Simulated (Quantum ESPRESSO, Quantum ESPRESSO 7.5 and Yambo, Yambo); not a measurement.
## Excitons of SnI2 (1T monolayer): kernels and approximations

Aim: the absorption spectrum of SnI2 (1T monolayer) with electron-hole interaction, and what each part of the kernel does.

Method: PBE and many-body steps on it, plane waves, in Quantum ESPRESSO 7.5 and Yambo 5.3.0.

**1. Set-up**

The cell holds 3 atoms: 1 Sn and 2 I. Cell: a = 4.579 Å, b = 4.579 Å, c = 16.000 Å, α = 90.0°, β = 90.0°, γ = 120.0°. Vacuum lies along c.

The structure was relaxed with PBE. The runs that relaxed it are not among those shown. Spin-orbit coupling is left out unless a step names it.

**2. Empty states on the mesh, 6×6×1 mesh, 172 bands**

This step: Quantum ESPRESSO 7.5; DFT, PBE, plane waves, norm-conserving pseudopotentials.

The sums over transitions need many empty states on a uniform mesh; this step solves for them.

Input file pw.in:

```
&control
  calculation = 'nscf'
  prefix = 'x'
  outdir = 'o'
  pseudo_dir = 'pseudo'
/
&system
  ibrav = 0
  nat = 3
  ntyp = 2
  ecutwfc = 84.0
  nbnd = 172
  force_symmorphic = .true.
/
&electrons
  conv_thr = 1e-9
  electron_maxstep = 80
  diago_full_acc = .true.
  diago_thr_init = 5e-6
/
ATOMIC_SPECIES
  Sn 118.71 Sn.upf
  I 126.9 I.upf
CELL_PARAMETERS angstrom
  4.5785710150 0.0000000003 0.0000000000
  -2.2892855077 3.9651588119 0.0000000000
  0.0000000000 0.0000000000 16.0000000000
ATOMIC_POSITIONS crystal
  Sn 0.0000000000 0.0000000000 0.5000000000
  I 0.3333333333 0.6666666667 0.6153960263
  I 0.6666666667 0.3333333333 0.3846039737
K_POINTS automatic
  6 6 1 0 0 0
```

Launch:

```console
OMP_NUM_THREADS=1 mpirun -n 8 pw.x -nk 4 -in pw.in > pw.out
```

The log of the run:

```text
Program PWSCF v.7.5 starts

     This program is part of the open-source Quantum ESPRESSO suite
     for quantum simulation of materials; please cite
         "P. Giannozzi et al., J. Phys.:Condens. Matter 21 395502 (2009);
         "P. Giannozzi et al., J. Phys.:Condens. Matter 29 465901 (2017);
         "P. Giannozzi et al., J. Chem. Phys. 152 154105 (2020);
     in publications or presentations arising from this work. More details at

     Atomic positions and unit cell read from directory:
     o/x.save/

     Message from routine setup:
[...]
15.6135  15.7758  16.3381  16.5247  16.6922  17.0156  17.0632  17.4949
     [... 10 further rows ...]
    32.8134  32.9962  33.0787  33.4589  33.5949  33.5997  33.9934  34.1448
    34.2204  34.3534  34.6955  34.8221

          k = 0.0000-0.5774 0.0000 ( 25470 PWs)   bands (ev):

     [... further k-points ...]

     highest occupied, lowest unoccupied level (ev):    -0.8215    1.2571

     XML data file, pseudopotentials, collected wavefunctions

=------------------------------------------------------------------------------=
   JOB DONE.
=------------------------------------------------------------------------------=
```

Elapsed: 77 s, on 8 MPI ranks of Arm Neoverse V2, shared host; peak memory 2.1 GiB.

This step gave:

| Item | Value |
| --- | --- |
| gap | 2.079 eV |
| k of the valence top | 0.1667, 0.1667, 0 |
| k of the conduction bottom | 0, 0, 0 |
| least direct gap | 2.441 eV |
| k points computed | 7 |
| lowest point of the top converged band, above the valence top | 34.80 eV |

On this mesh the gap is 2.079 eV.

The density comes from a self-consistent run that is not shown.

**3. Conversion and set-up**

This step: Yambo 5.3.0; conversion and set-up on PBE, plane waves, norm-conserving pseudopotentials.

The states are converted to the many-body program's format and the q mesh is built.

Launch:

```console
(cd o/x.save; p2y > p2y.log; mv SAVE ../..); yambo > setup.log
```

The log of the run:

```text
 Yambo, version 5.3.0

 [02] CORE Variables Setup
 =========================

  [02.01] Unit cells
  ==================

  Cell kind             :  HCP
  Atoms in the cell     :  Sn  I
  number of Sn atoms    :  1
  number of I  atoms    :  2

  List of atomic masses
  Mass of Sn    :  118.7100
  Mass of I     :  126.9000

  List of atomic coordinates    : [cc]
  Sn1       :   0.00000   0.00000  15.11781  order 1
  I1       : -0.68458E-09   4.9954       18.607      order 2
  I2       :   4.32612   2.49769  11.62874  order 3

[...]
BZ  Q-points                                      :   36

 K/Q-points units:
 rlu = crystal or reduced units; cc = cartesian coordinates; iku = interal k-units

 Q [1]          [rlu]:  0.000000  0.000000  0.000000
 Q [2]          [rlu]: -0.12891E-16  0.16667       0.0000
 Q [3]          [rlu]: -0.25783E-16  0.33333       0.0000
 Q [4]          [rlu]:  0.38674E-16 -0.50000       0.0000
 Q [5]          [rlu]:  0.166667  0.166667  0.000000
 Q [6]          [rlu]:  0.166667  0.333333  0.000000
 Q [7]          [rlu]:  0.333333  0.333333  0.000000

  [03.01] X indexes
  =================

   [03.01.01] Sigma indexes
   ========================

 [06] Game Over & Game summary
```

**4. Screening and self-energy, 6×6×1 mesh, 172 bands, screening to 108.8 eV**

G0W0 replaces the xc potential by the self-energy, built once from these orbitals. Only a window of levels is corrected, while the sums run over the empty bands that the input names.

This step: G0W0 on PBE, plane waves, norm-conserving pseudopotentials.

Input file gw1.in:

```
HF_and_locXC
gw0
dyson
ppa
em1d
rim_cut
rim_w
RandQpts= 3000000
RandGvec= 100 RL
CUTGeo= "slab z"
RandGvecW= 9 RL
EXXRLvcs= 84 Ry
VXCRLvcs= 336 Ry
Chimod= "HARTREE"
% BndsRnXp
 1 | 172 |
%
NGsBlkXp= 8 Ry
% LongDrXp
 1 | 1 | 0 |
%
% GbndRnge
 1 | 172 |
%
DysSolver= "n"
ExtendOut
PPAPntXp= 27.21138 eV
% QPkrange
 5 | 5 | 35 | 38 |
 1 | 1 | 35 | 38 |
%
```

Launch:

```console
OMP_NUM_THREADS=2 mpirun -n 4 yambo -F gw1.in -J gw1 -C gw1 > gw1.log
```

The log of the run:

```text
 Yambo, version 5.3.0

 [02] CORE Variables Setup
 =========================

  [... cell, symmetries and grids as in the set-up ...]

  [02.05] Energies & Occupations
  ==============================

  [X] === General ===
  [X] Electronic Temperature                        :  0.000000  0.000000 [eV K]
  [X] Bosonic    Temperature                        :  0.000000  0.000000 [eV K]
  [X] Finite Temperature mode                       : no
  [X] El. density                                   :  0.24787E+24 [cm-3]
[...]
QP @ state[ 1 ] b range                          :   35   38
  QP @ state[ 2 ] K range                          :   5   5
  QP @ state[ 2 ] b range                          :   35   38
  GF energies kind                                 : Perdew, Burke & Ernzerhof(X)+Perdew, Burke & Ernzerhof(C)
  GF WF`s kind                                     : Perdew, Burke & Ernzerhof(X)+Perdew, Burke & Ernzerhof(C)
  Xs energies kind                                 : Perdew, Burke & Ernzerhof(X)+Perdew, Burke & Ernzerhof(C)
  Xs WF`s kind                                     : Perdew, Burke & Ernzerhof(X)+Perdew, Burke & Ernzerhof(C)

 [14] Game Over & Game summary
```

Numbers from this step:

```yaml
g0w0_gap_on_the_points_computed: 3.358 eV
starting_gap_on_the_mesh: 2.079 eV
k_of_the_valence_top: 0.1667, 0.1667, 0
k_of_the_conduction_bottom: 0, 0, 0
least_direct_g0w0_gap_on_the_computed_points: 3.780 eV
```

The gap on the mesh goes from 2.08 eV to 3.36 eV, a correction of +1.28 eV.

The gap opens by 1.279 eV; the next steps shift the empty bands rigidly by 1.339 eV, the correction at the start's least direct gap.

**5. Empty states on the mesh, 6×6×1 mesh, 70 bands**

This step: Quantum ESPRESSO 7.5; DFT, PBE, plane waves, norm-conserving pseudopotentials.

Edit pw.in of step 2 so:

```diff
@@ -11,3 +11,3 @@
   ecutwfc = 84.0
-  nbnd = 172
+  nbnd = 70
   force_symmorphic = .true.
```

Launch:

```console
OMP_NUM_THREADS=1 mpirun -n 8 pw.x -nk 4 -in pw.in > pw.out
```

The log of the run:

```text
[banner, memory and clock lines left out]
Program PWSCF v.7.5 starts

     Atomic positions and unit cell read from directory:
     o/x.save/

     Message from routine setup:
     using ibrav=0 with symmetry is DISCOURAGED, use correct ibrav instead

     bravais-lattice index     =            0
     lattice parameter (alat)  =       8.6522  a.u.
     unit-cell volume          =    1960.2304 (a.u.)^3
     number of atoms/cell      =            3
     number of atomic types    =            2
     number of electrons       =        72.00
[...]
14.0769  14.2291  14.3159  14.3960  14.7431  15.4065

          k =-0.0000 0.3849 0.0000 ( 25478 PWs)   bands (ev):

  -175.2410-175.2410-129.7095-122.1703-122.1703-122.1695-122.1695-122.1695
[...]
8.9535   9.2001   9.7351  10.0545  10.2201  10.5271  11.0085  11.2180
    11.5990  12.0669  12.2474  12.7315  12.8646  13.0085  13.3677  13.4104
    13.4894  13.5552  13.7704  13.7820  14.0587  14.6619

          k = 0.0000-0.5774 0.0000 ( 25470 PWs)   bands (ev):

     [... further k-points ...]

     highest occupied, lowest unoccupied level (ev):    -0.8215    1.2571

     XML data file, pseudopotentials, collected wavefunctions
```

Elapsed: 15 s, on 8 MPI ranks; peak memory 1.2 GiB; 1.9 min of CPU time.

This step gave:

```yaml
gap: 2.079 eV
k_of_the_valence_top: 0.1667, 0.1667, 0
k_of_the_conduction_bottom: 0, 0, 0
least_direct_gap: 2.441 eV
k_points_computed: 7
lowest_point_of_the_top_converged_band_above_the_valence_top: 15.48 eV
```

On this mesh the gap is 2.079 eV.

**6. Conversion and set-up**

This step: Yambo 5.3.0; conversion and set-up on PBE, plane waves, norm-conserving pseudopotentials.

Launch:

```console
(cd o/x.save; p2y > p2y.log; mv SAVE ../..); yambo > setup.log
```

The log of the run:

```text
 Yambo, version 5.3.0

 [02] CORE Variables Setup
 =========================

  [02.01] Unit cells
  ==================

  Cell kind             :  HCP
  Atoms in the cell     :  Sn  I
  number of Sn atoms    :  1
  number of I  atoms    :  2

  List of atomic masses
  Mass of Sn    :  118.7100
  Mass of I     :  126.9000

  List of atomic coordinates    : [cc]
  Sn1       :   0.00000   0.00000  15.11781  order 1
  I1       : -0.68458E-09   4.9954       18.607      order 2
  I2       :   4.32612   2.49769  11.62874  order 3

[...]
BZ  Q-points                                      :   36

 K/Q-points units:
 rlu = crystal or reduced units; cc = cartesian coordinates; iku = interal k-units

 Q [1]          [rlu]:  0.000000  0.000000  0.000000
 Q [2]          [rlu]: -0.12891E-16  0.16667       0.0000
 Q [3]          [rlu]: -0.25783E-16  0.33333       0.0000
 Q [4]          [rlu]:  0.38674E-16 -0.50000       0.0000
 Q [5]          [rlu]:  0.166667  0.166667  0.000000
 Q [6]          [rlu]:  0.166667  0.333333  0.000000
 Q [7]          [rlu]:  0.333333  0.333333  0.000000

  [03.01] X indexes
  =================

   [03.01.01] Sigma indexes
   ========================

 [06] Game Over & Game summary
```

(Continued in part 2 of 4.)

[Paths, hosts, dates, memory and timing lines, banners, echoed tables and standing remarks are left out of the program output.]

[Logs are printed without paths, hosts, clocks, repeated set-up lines and the standing remarks that a program may print on its own settings, such as how far it seeks lower states.]

[Runs of the session that timed out or met a known fault of the program may be left out.]

[Hosts, paths, dates, database ids (printed as entryN), source tags and the programs' standing remarks are cut or masked in the printed files.]
